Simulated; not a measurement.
Computed results, one entry a study.

```json
{"subject": "Lattice dynamics of As monolayer", "lattice_ang": [[3.5437, 0.0, 0.0], [-1.7719, 3.0689, -0.0], [0.0, 0.0, 26.58]], "atoms": [["As", 0.3333, 0.6667, 0.4024], ["As", 0.6667, 0.3333, 0.3501]], "method": "DFT PBEsol, scalar-relativistic, plane waves, PAW", "program": "unnamed code", "settings_of_one_run": "cutoff 420 eV, 12×12×1 k-mesh, 6×6×1 q-mesh, fixed occupations", "cost": "4 runs, 6.3 min in all on 8 threads of Arm Neoverse V2, shared host (the runs of this entry)", "notes": "Values taken over the cell’s volume include its vacuum. The program’s warnings: rigid motions undeclared, symmetry narrowed by fft grid and vibrations at or below zero. In a sheet or slab the interpolated bending branch near Γ is rough, since the rotational sum rule isn’t imposed. Dielectric tensors refer to the cell with its vacuum. The starting cell was built on a prototype and not taken from a measurement. These are harmonic frequencies at zero temperature: anharmonic shifts, linewidths and thermal expansion are left out.", "results": {"space_group_after_relaxation_within_0p01_a": "P-3m1", "area_per_atom": "5.44 Å²", "gap_on_the_k_mesh": "1.48 eV", "highest_optical_mode_at_the_zone_centre_no_lo_to_term": "311 cm⁻¹", "lowest_optical_zone_centre_mode": "243 cm⁻¹", "largest_born_charge_third_of_the_trace": "0 e", "lowest_mode_on_the_q_mesh_acoustic_modes_at_gamma_apart": "11.2 cm⁻¹", "highest_frequency_on_the_path_or_at_a_solved_wavevector": "311 cm⁻¹", "imaginary_modes_on_the_6x6x1_q_mesh": "none"}}
```

[Logs are printed without paths, hosts, clocks, repeated set-up lines and the standing remarks that a program may print on its own settings, such as how far it seeks lower states.]

[Hosts, paths, dates, database ids (printed as entryN), source tags and the programs' standing remarks are cut or masked in the printed files.]
